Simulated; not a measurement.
**A low-energy model for MnBr2 (1T sheet): bands, U and J**

How strongly is the local Coulomb interaction screened in MnBr2 (1T sheet)?

Program: an electronic-structure code. Level of theory: non-magnetic LDA, then constrained RPA, plane waves, PAW. Results are calculated unless marked as measured.

### 1. The structure

The cell holds 3 atoms: 1 Mn and 2 Br. Its edges and angles: a = 3.477 Å, b = 3.477 Å, c = 30.018 Å, α = 90.0°, β = 90.0°, γ = 120.0°. Vacuum lies along c.

The structure was relaxed with LDA. The structure was generated from a model, not taken from a measurement. The runs that relaxed it are not among those shown. The program's search for lower electronic states was switched off, so nothing shows that the state found is the lowest. The default PAW set here is soft_2. Its files were made with PBE. The Coulomb interaction is cut off across the vacuum.

### 2. LDA bands and orbital weights

This step: DFT, LDA, plane waves, PAW.

input.yaml reads:

```yaml
crystal:
  lattice:
    - [0.0, 2.458296, 2.458296]
    - [2.458296, -2.458296, 0.0]
    - [17.33064614, 17.33064614, -17.33064614]
  atoms:
    - { symbol: Mn, position: [0.0, 0.0, 0.3182933598] }
    - { symbol: Br, position: [0.3333333333, 0.6666666667, 0.3625912518] }
    - { symbol: Br, position: [0.6666666667, 0.3333333333, 0.2739954678] }
  periodic: [true, true, false]
kpoints:
  mp_grid: { grid: [12, 12, 1] }
  band_path:
    path:
      - [0.0, 0.0, 0.0]
      - [0.5, 0.0, 0.0]
      - [0.33333333, 0.33333333, 0.0]
      - [0.0, 0.0, 0.0]
    npoints: 10
hamiltonian:
  xc: lda
scf:
  occupations: { method: gaussian, width: 0.08 }
  n_extra_bands: 19
  max_iter: 150
  lower_state_search: "off"
output:
  eigenvalues: true
  forces: true
  stress: true
  fatbands: true
  write_density: true
  write_potential: true
  elf: true
  volumetric_format: npy
```

Run with:

```console
$ dft run input.yaml --threads 4 --pin off --max-ram 14745MiB --backend cpu --events-out ev --progress --plain --runs-dir out
```

Numbers of over 12 decimals in the logs are rounded to 6 here.

Output:

```text
scf.n_extra_bands = 19 over 15 filled bands (N_el = 29.0): the run solves 34 bands
Engine: dft, aarch64-unknown-linux-gnu
Pseudopotentials: kind: paw
Pseudopotential: Mn, paw, valence charge 15, recommended cutoff 420 eV (normal), Mn.paw
Pseudopotential: Br, paw, valence charge 7, recommended cutoff 420 eV (normal), Br.paw
Functional definition: SPW92
  exchange = slater_x
  correlation = pw_c
Crystal: 3 atoms, lattice volume = 314.199 Å³
Basis set: ecut = 420 eV, 6131 PW (Γ)
Bands: 34, of which v1, the nominal top of the filled ones, is band 15 counted from 1 (14 counted from 0)
Symmetry: 12 space group operations
Space group: P-3m1 (ITA 164), of the structure as read, at distance tolerance 6.8e-5 Å
k-points: 19 of 144
Non-local potential: Mn, projectors of the file, l = 0: 3, l = 1: 2, l = 2: 3, l = 3: 1
Non-local potential: Br, projectors of the file, l = 0: 2, l = 1: 2, l = 2: 2
PAW form: soft (Blöchl's): semilocal exchange-correlation on the pseudo side does not see the compensation charge
PAW frozen core: Mn, regenerated for the run's functional, and the local potential with it (the file was generated under x = pbe(κ = 0.804, μ = 0.219515), c = pbe(β = 0.066725))
PAW frozen core: Br, regenerated for the run's functional, and the local potential with it (the file was generated under x = pbe(κ = 0.804, μ = 0.219515), c = pbe(β = 0.066725))
PAW one-centre angular grid: Mn, 590 points (default); XC on 64 Gauss nodes
PAW one-centre angular grid: Br, 110 points (default); XC on 64 Gauss nodes
Initial density: superposition of atomic densities (neutral atoms: chi_scale 0, normalization atom), corrected by the library's trained network
Initial wavefunctions: pseudopotential atomic-orbital guess
Functional: x = slater, c = lda
SCF iter   1: F=—  HF=-9229.294144 eV  |F-HF|=—  |Δ(HF+E_count)|=         —  Δρ=1.08e-2  dr2=9.28e-2  ethr=1.77e-3  ⟨swp⟩=11.9  Hψ=5396  notcnv=0  defer=143
preconditioner: auto → LDOS  [metal: Δε(μ)=0.035 eV  Ē_g=13.481 eV  σ=0.080 eV  W_gap=0.24  n_scr=16 (ndim 8)  ℏωp=9.6 eV  f_vac=0.780  D(μ)=9.44/eV (n_scr^D=76)  β→1.0]
SCF iter   2: F=—  HF=-9229.430223 eV  |F-HF|=—  |Δ(HF+E_count)|=   1.36e-1  Δρ=2.74e-2  dr2=6.58e-1  ethr=3.20e-4  ⟨swp⟩=2.5  Hψ=1210  notcnv=0  defer=259  recentre
SCF iter   3: F=—  HF=-9229.271690 eV  |F-HF|=—  |Δ(HF+E_count)|=   1.59e-1  Δρ=3.80e-3  dr2=1.18e-2  ethr=3.20e-4  ⟨swp⟩=2.8  Hψ=811  notcnv=0  defer=259
SCF iter   4: F=—  HF=-9229.268566 eV  |F-HF|=—  |Δ(HF+E_count)|=   3.12e-3  Δρ=7.10e-4  dr2=1.29e-3  ethr=4.08e-5  ⟨swp⟩=3.2  Hψ=1011  notcnv=0  defer=257
SCF iter   5: F=—  HF=-9229.268457 eV  |F-HF|=—  |Δ(HF+E_count)|=   1.09e-4  Δρ=3.81e-4  dr2=3.96e-4  ethr=4.43e-6  ⟨swp⟩=2.6  Hψ=645  notcnv=0  defer=257
SCF iter   6: F=—  HF=-9229.268443 eV  |F-HF|=—  |Δ(HF+E_count)|=   1.44e-5  Δρ=2.05e-4  dr2=1.67e-4  ethr=1.36e-6  ⟨swp⟩=1.5  Hψ=436  notcnv=0  defer=257
SCF iter   7: F=—  HF=-9229.268461 eV  |F-HF|=—  |Δ(HF+E_count)|=   1.81e-5  Δρ=1.71e-4  dr2=3.05e-5  ethr=5.75e-7  ⟨swp⟩=2.7  Hψ=561  notcnv=0  defer=257
SCF iter   8: F=—  HF=-9229.268531 eV  |F-HF|=—  |Δ(HF+E_count)|=   7.02e-5  Δρ=2.30e-5  dr2=9.93e-7  ethr=1.05e-7  ⟨swp⟩=1.7  Hψ=629  notcnv=0  defer=255
SCF iter   9: F=-9229.268532 eV  HF=-9229.268532 eV  |F-HF|=2.94e-9  |Δ(HF+E_count)|=   6.63e-7  Δρ=8.06e-6  dr2=7.72e-8  ethr=3.45e-10  ⟨swp⟩=29.8  Hψ=8402  notcnv=0
SCF 1 converged in 9 iterations: F = -9229.268532 eV  dr2 = 7.72e-8
  greatest PAW one-centre occupation: 1.001 electrons in one spin orbital (limit 2), on the Mn atom at site 0 (counted from 0), in its partial waves of l = 1
NSCF: frozen V_eff on 31 k-points
WARN: The output density's exchange-correlation potential varies sharply where the density is thin. Do not read a vacuum level from v_tot or v_xc, or from such a field of the output density. On a cell that repeats whose density bears no net charge and no dipole along the vacuum's axis use v_es (v_loc + v_h of the components); under efield.dipole_correction with no amplitude use v_es + v_field, which holds any externa [...]
SCF converged after 9 iterations
Free energy (F): -9229.268532 eV
Harris-Foulkes:  -9229.268532 eV  (|F-HF|=2.94e-9)
Internal energy: -9229.224226 eV  (E = F + TS)
E sigma→0 (E₀):  -9229.246379 eV
Entropy (-TS):   -0.044305 eV (-14.768 meV/atom)
Fermi energy:    -4.382331 eV
--- Per-component energies (eV) ---
  E_band       = -696.923814
  E_kinetic    = 580.946860
  E_local      = -48557.509361  (includes V_loc(G=0)·N_el)
  E_nonlocal   = 392.737892
  E_hartree    = 23785.686256
  E_xc         = -636.860745
  E_vxc        = -357.021719  (∫ρ·V_xc dr)
  E_paw        = -5566.427280  (= ΣΔE_a)
  E_vpaw       = -327.461595  (= ΣTr[D̂ρ^β])
  E_aug_tail   = -0.000013  (compensation charges beyond the density's cutoff)
  E_ewald      = 20771.405189
  E_core_change = 0.796976  (= ΣΔE_core)
  E_smearing   = -0.044305  (= −TS)
  E_closure    = 0.000000  (closes the sum)
  Σ components = -9229.268532   (vs F -9229.268532, Δ=0.00e0)
--- Forces (eV/Å), atoms counted from 1 ---
  atom   1  Mn    -0.00000000     0.00000000     0.00000000
  atom   2  Br     0.01051005     0.01051005    -0.01051005
  atom   3  Br    -0.01051005    -0.01051005     0.01051005
  max |Σ_I F_I| component: 5.20e-18 eV/Å
--- 2D stress c σ (N/m, compression-positive) ---
        0.081760      -0.040880       0.040880
       -0.040880       0.081760       0.040880
        0.040880       0.040880       0.081760
  P = ½ c Tr σ = 0.1226 N/m
--- Band table (eV; the first three rows and the last of 19) ---
  k-point 0: bands = [... 11 lower, -6.9179, -5.1931, -5.1931, -4.7428, -2.8632, -2.8632, -1.1426 (-1.1426°), -0.4420 (-0.4452°), ... 15 higher]
  k-point 1: bands = [... 11 lower, -7.1087, -5.1362, -5.0296, -4.6491, -3.1517, -2.9329, -0.9136 (-0.9137°), -0.3315 (-0.3345°), ... 15 higher]
  k-point 2: bands = [... 11 lower, -7.5069, -5.1630, -4.7309, -4.4673, -3.5583, -3.0681, -0.4103 (-0.4106°), -0.0338 (-0.0360°), ... 15 higher]
  k-point 18: bands = [... 11 lower, -8.7761, -4.9085, -4.3724, -4.3724, -3.3825, -3.3825, 1.3049, 2.3124, ... 15 higher]
  ° read free of the cell's end (the report's vacuum.weakly_bound_levels)
  °? not known for the slab's own: over its row's bound_up_to_ev there, or no deeper under its free states than its continued_xc_part_ev in size
```

Wall time 7.4 s (4 threads of Arm Neoverse V2, shared host); peak memory 0.67 GiB; 29 s of CPU time.

In the SCF lines HF is the Harris–Foulkes energy and dr2 the Hartree energy of the density residual, in eV; the loop may stop once dr2 is under the threshold and the program's other checks hold. Hψ counts applications of the Hamiltonian.

The electronic bands at the labelled points (eV, zero at the Fermi level):

| point | band 12 | band 13 | band 14 | band 15 | band 16 | band 17 | band 18 | band 19 |
| --- | --- | --- | --- | --- | --- | --- | --- | --- |
| Γ | -2.54 | -0.81 | -0.81 | -0.36 | 1.52 | 1.52 | 3.24 | 3.94 |
| halfway | -3.26 | -0.88 | -0.14 | 0.03 | 0.77 | 1.25 | 4.42 | 4.80 |
| M | -4.15 | -1.09 | -0.10 | -0.02 | 1.40 | 1.52 | 4.26 | 4.78 |
| halfway | -4.36 | -0.69 | -0.06 | -0.04 | 0.99 | 1.38 | 5.04 | 5.85 |
| K | -4.39 | -0.53 | 0.01 | 0.01 | 1.00 | 1.00 | 5.69 | 6.69 |
| halfway | -3.33 | -0.57 | -0.25 | 0.06 | 0.80 | 1.04 | 4.95 | 4.96 |
| Γ | -2.54 | -0.81 | -0.81 | -0.36 | 1.52 | 1.52 | 3.24 | 3.94 |

Of the projections kept (Mn 3d, Br 4p), the largest for each band there; the rest of the weight can lie on other orbitals:

```csv
point,band 12,band 13,band 14,band 15,band 16,band 17,band 18,band 19
Γ,Br 4p 0.99,Mn 3d 0.97,Mn 3d 0.97,Mn 3d 0.86,Mn 3d 0.60,Mn 3d 0.60,Br 4p 0.05,-
M,Br 4p 0.98,Mn 3d 0.87,Mn 3d 0.99,Mn 3d 0.94,Mn 3d 0.65,Mn 3d 0.68,Br 4p 0.12,Br 4p 0.01
K,Br 4p 0.78,Mn 3d 0.96,Mn 3d 0.90,Mn 3d 0.90,Mn 3d 0.70,Mn 3d 0.70,Br 4p 0.11,Mn 3d 0.02
Γ,Br 4p 0.99,Mn 3d 0.97,Mn 3d 0.97,Mn 3d 0.86,Mn 3d 0.60,Mn 3d 0.60,Br 4p 0.05,-
```

Valence density in the ca plane at fractional y = 0.333, with atoms of Br within 0.2 Å of it. It is the smooth field of the valence electrons, not physical close to the nuclei.

Values in units of 1e-1 e/Å³, 5 rows by 16 columns, each cell a mean:
```
0.0 0.0 0.0 0.0 0.0 0.1 2.8 9.1 4.9 1.6 1.2 0.3 0.0 0.0 0.0 0.0
0.0 0.0 0.0 0.0 0.0 0.2 5.5 6.4 6.9 0.8 0.4 0.1 0.0 0.0 0.0 0.0
0.0 0.0 0.0 0.0 0.0 0.1 3.0 9.3 5.1 1.5 1.2 0.3 0.0 0.0 0.0 0.0
0.0 0.0 0.0 0.0 0.0 0.0 0.6 2.3 3.0 3.9 3.9 0.7 0.0 0.0 0.0 0.0
0.0 0.0 0.0 0.0 0.0 0.0 0.5 2.0 2.9 4.0 4.1 0.7 0.0 0.0 0.0 0.0
```
Columns run along c (16.0 Å, from fractional 0.03 to 0.56 of the cell), rows up along a (3.5 Å). Atoms in or near the plane, at fractional coordinates: Br at (0.27, 0.67).

ELF in the ca plane at fractional y = 0.333, with atoms of Br within 0.2 Å of it. It is the smooth field of the valence electrons, not physical close to the nuclei.

Ten even steps from '0' (0.00) to '9' (0.90), each cell a mean:
```
00000000000000024789998411244431000000000000
00000000000000147998458731111000000000000000
00000000000000257995006841000000000000000000
00000000000000247996117731000000000000000000
00000000000000136899889621122210000000000000
00000000000000012567886212466643100000000000
00000000000000000012332112588875310000000000
00000000000000000000111212699875310000000000
00000000000000001245653112578764200000000000
```
Columns run along c (16.0 Å, from fractional 0.03 to 0.56 of the cell), rows up along a (3.5 Å). Atoms in or near the plane, at fractional coordinates: Br at (0.27, 0.67).

### 3. Constrained RPA: Mn t2g, bands v3 to v1, 6×6×1 mesh, medium accuracy

Constrained RPA screens the interaction with every transition except those inside the target bands, which a later many-body model would treat itself.

This step: constrained RPA on LDA, plane waves, PAW.

input.yaml, the sections that differ from step 2:

```yaml
kpoints:
  mp_grid: { grid: [12, 12, 1] }
output:
  crpa:
    kmesh: [6, 6, 1]
    target_bands: [v3, v1]
    projections: [{ species: Mn, l: d, shell: 3, orbitals: [dxz, dyz, dxy] }]
  local_orbitals:
    kmesh: [12, 12, 1]
    orbitals: [{ species: Mn, l: d, shell: 3, orbitals: [dxz, dyz, dxy] }]
    window: { bands: [v3, v1] }
    seedname: lo
# crystal, hamiltonian, scf: as in step 2
```

Output:

```text
[...]
Crystal: 3 atoms, lattice volume = 314.199 Å³
Basis set: ecut = 420 eV, 6131 PW (Γ)
Bands: 34, of which v1, the nominal top of the filled ones, is band 15 counted from 1 (14 counted from 0)
Symmetry: 12 space group operations
[...]
k-points: 19 of 144
[...]
SCF iter   1: F=—  HF=-9229.294219 eV  |F-HF|=—  |Δ(HF+E_count)|=         —  Δρ=1.08e-2  dr2=9.28e-2  ethr=1.77e-3  ⟨swp⟩=11.9  Hψ=5396  notcnv=0  defer=143
[...]
SCF iter   9: F=-9229.268532 eV  HF=-9229.268532 eV  |F-HF|=2.10e-9  |Δ(HF+E_count)|=   6.64e-7  Δρ=8.05e-6  dr2=7.67e-8  ethr=3.45e-10  ⟨swp⟩=19.1  Hψ=5903  notcnv=0
SCF 1 converged in 9 iterations: F = -9229.268532 eV  dr2 = 7.67e-8
[...]
NSCF: frozen V_eff on 22 k-points
[...]
cRPA screening: q 1/36
cRPA screening: q 2/36
cRPA screening: q 8/36 (q-point 3)
cRPA screening: q 14/36 (q-point 4)
cRPA screening: q 17/36 (q-point 8)
cRPA screening: q 23/36 (q-point 9)
cRPA screening: q 35/36 (q-point 15)
SCF converged after 9 iterations
Free energy (F): -9229.268532 eV
[...]
Internal energy: -9229.224227 eV  (E = F + TS)
E sigma→0 (E₀):  -9229.246379 eV
Entropy (-TS):   -0.044305 eV (-14.768 meV/atom)
Fermi energy:    -4.382332 eV
[...]
--- Band table (eV; the first three rows and the last of 19) ---
  k-point 0: bands = [... 11 lower, -6.9179, -5.1931, -5.1931, -4.7428, -2.8632, -2.8632, -1.1426, -0.4420, ... 15 higher]
  k-point 1: bands = [... 11 lower, -7.1087, -5.1362, -5.0296, -4.6491, -3.1517, -2.9329, -0.9136, -0.3315, ... 15 higher]
  k-point 2: bands = [... 11 lower, -7.5069, -5.1630, -4.7309, -4.4673, -3.5583, -3.0681, -0.4103, -0.0338, ... 15 higher]
  k-point 18: bands = [... 11 lower, -8.7761, -4.9085, -4.3724, -4.3724, -3.3825, -3.3825, 1.3049, 2.3124, ... 15 higher]
  the weakly bound empty levels are not read free of the cell's end (no_gap_told)
--- cRPA (band scheme, projected local orbitals): target bands 13..15 (1-based), 3 Wannier function(s), 6×6×1 mesh, 30 bands' worth read of 35 solved, ecut_chi 136.0 eV, v(q+G=0) probe_charge, pair densities all_electron ---
  χ-basis size per q: N_G = 1113..1152
  window electrons = 5.0000, filled by tetrahedron_uncorrected; constrained ε̄⁻¹(q = 0, 0) head = 0.543336; min gauge Gram eig = 0.7913
  Kanamori averages over each shell's own Wannier functions (sites counted from 0, functions from 1):
    Site 0, 3D, 3 of 5 d orbitals (Wannier functions 1, 2, 3; wannier90's mr 2, 3, 5):
      screened: U = 2.7106 eV, U' = 1.8788 eV, J = 0.3913 eV
      screened, to within: U = 3.8e-3 eV, U' = 3.8e-3 eV, J = 7.0e-4 eV
      bare: V = 17.0218 eV, V' = 15.7951 eV, J = 0.5934 eV
  Hermiticity witness max|P − P†| over intra, direct and exchange elements: 1.24e-14 eV (screened), 2.43e-17 eV (bare)
  Reality witness max|Im| over intra, direct and exchange elements: 3.34e-17 eV (screened), 6.55e-17 eV (bare)
```

Wall time 99 s (4 threads); peak memory 1.7 GiB; 6.3 min of CPU time.

Numbers from this step:

```
U                                                 : 2.711 eV
U prime (inter-orbital)                           : 1.879 eV
J                                                 : 0.3913 eV
bare V                                            : 17.02 eV
bare J                                            : 0.5934 eV
stated bound on U                                 : 0.003788 eV
U over bare V                                     : 0.1592
electrons in the window                           : 5.000
head of the constrained inverse dielectric matrix : 0.5433
least eigenvalue of the projection's overlap      : 0.7913
target functions                                  : 3
bands in the sums                                 : 30
r.m.s. miss of the model bands                    : 8.80e-4 eV
width of the target bands                         : 1.146 eV
weight of the projected orbitals in the window    : 0.9087
```

On the Mn t2g shell, screening brings the on-site interaction from 17.0 eV down to U = 2.71 eV.

Kanamori averages over each shell's functions. Crpa shells, by row:

```csv
site,element,shell,orbitals,U (eV),U' (eV),J (eV),bare V (eV),bare V' (eV),bare J (eV),bound on U (eV)
1,Mn,3D,3,2.711,1.879,0.3913,17.02,15.8,0.5934,0.003788
```

Density-density elements U_iijj, eV. U matrix, by row:

```csv
orbital,Mn1 dxz,Mn1 dyz,Mn1 dxy
Mn1 dxz,2.711,1.879,1.879
Mn1 dyz,1.879,2.711,1.879
Mn1 dxy,1.879,1.879,2.711
```

Exchange elements U_ijji, eV. J matrix, by row:

```
orbital  Mn1 dxz  Mn1 dyz  Mn1 dxy
Mn1 dxz        -    0.391    0.391
Mn1 dyz    0.391        -    0.391
Mn1 dxy    0.391    0.391        -
```

Projected local orbitals of the target window. Electronic bands along the path, in eV, zero at the Fermi level; # counts the bands kept:

```
  point     #1     #2     #3
      Γ  -0.81  -0.81  -0.36
halfway  -0.88  -0.14   0.03
      M  -1.09  -0.10  -0.02
halfway  -0.69  -0.06  -0.04
      K  -0.53   0.01   0.01
halfway  -0.57  -0.25   0.06
      Γ  -0.81  -0.81  -0.36
```

The same for Kohn-Sham, solved directly:

```csv
point,#1,#2,#3
Γ,-0.81,-0.81,-0.36
M,-1.09,-0.10,-0.02
K,-0.53,0.01,0.01
Γ,-0.81,-0.81,-0.36
```

The first set of electronic bands as a text plot (rows in eV):

```
    0.0 |         ********               **         *****
    0.0 |       **        ********* *****  **     **
   -0.1 |             **          ***        *****       **
   -0.1 |     **    **  **********             ***
   -0.2 |         **                              **
   -0.2 |   **                                             **
   -0.3 |       **                                  **
   -0.3 |                                                    ***
   -0.3 |***                                          ***       *
   -0.4 |     **
   -0.4 |                                                **
   -0.5 |                                    *****
   -0.5 |                             *******     **
   -0.6 |   **                       *              *****
   -0.6 |                           *                    ****
   -0.7 |                          *
   -0.7 | ****                                               ***
   -0.8 | **  **                  *                          ***
   -0.8 |*      **                                              *
   -0.9 |         **            **
   -0.9 |           **
   -1.0 |                      *
   -1.0 |             **
   -1.1 |               *******
         Γ                   M           K                      Γ
```

Onsite levels, by row:

```csv
orbital,level less Fermi level (eV)
Mn1 dxz,-0.3132
Mn1 dyz,-0.3132
Mn1 dxy,-0.3132
```

Largest distinct elements between sites. Hoppings, by row:

| from | to | cell | distance (Å) | t (eV) |
| --- | --- | --- | --- | --- |
| Mn1 dxz | Mn1 dxz | -1 -1 0 | 3.477 | -0.1852 |
| Mn1 dxz | Mn1 dxz | -2 -2 0 | 6.953 | -0.074 |
| Mn1 dxz | Mn1 dyz | 0 1 0 | 3.477 | 0.0655 |
| Mn1 dyz | Mn1 dyz | 1 1 0 | 3.477 | 0.0549 |
| Mn1 dyz | Mn1 dxy | 1 -1 0 | 6.022 | 0.0264 |
| Mn1 dxz | Mn1 dxy | -1 -1 0 | 3.477 | -0.0143 |
| Mn1 dyz | Mn1 dyz | 3 0 0 | 10.43 | -0.0114 |
| Mn1 dxy | Mn1 dxz | 2 2 0 | 6.953 | -0.0068 |
| Mn1 dyz | Mn1 dxy | -1 -3 0 | 9.198 | -0.0064 |
| Mn1 dxy | Mn1 dxy | 0 -4 0 | 13.91 | -0.0059 |
| Mn1 dxz | Mn1 dxy | -1 -3 0 | 9.198 | 0.0043 |
| Mn1 dxz | Mn1 dxy | 2 0 0 | 6.953 | 0.0036 |

(Continued in part 2 of 3.)

[Paths, hosts, dates, memory and timing lines, banners, echoed tables and standing remarks are left out of the program output.]

[Logs are printed without paths, hosts, clocks, repeated set-up lines and the standing remarks that a program may print on its own settings, such as how far it seeks lower states.]

[Runs of the session that timed out or met a known fault of the program may be left out.]

[Hosts, paths, dates, database ids (printed as entryN), source tags and the programs' standing remarks are cut or masked in the printed files.]
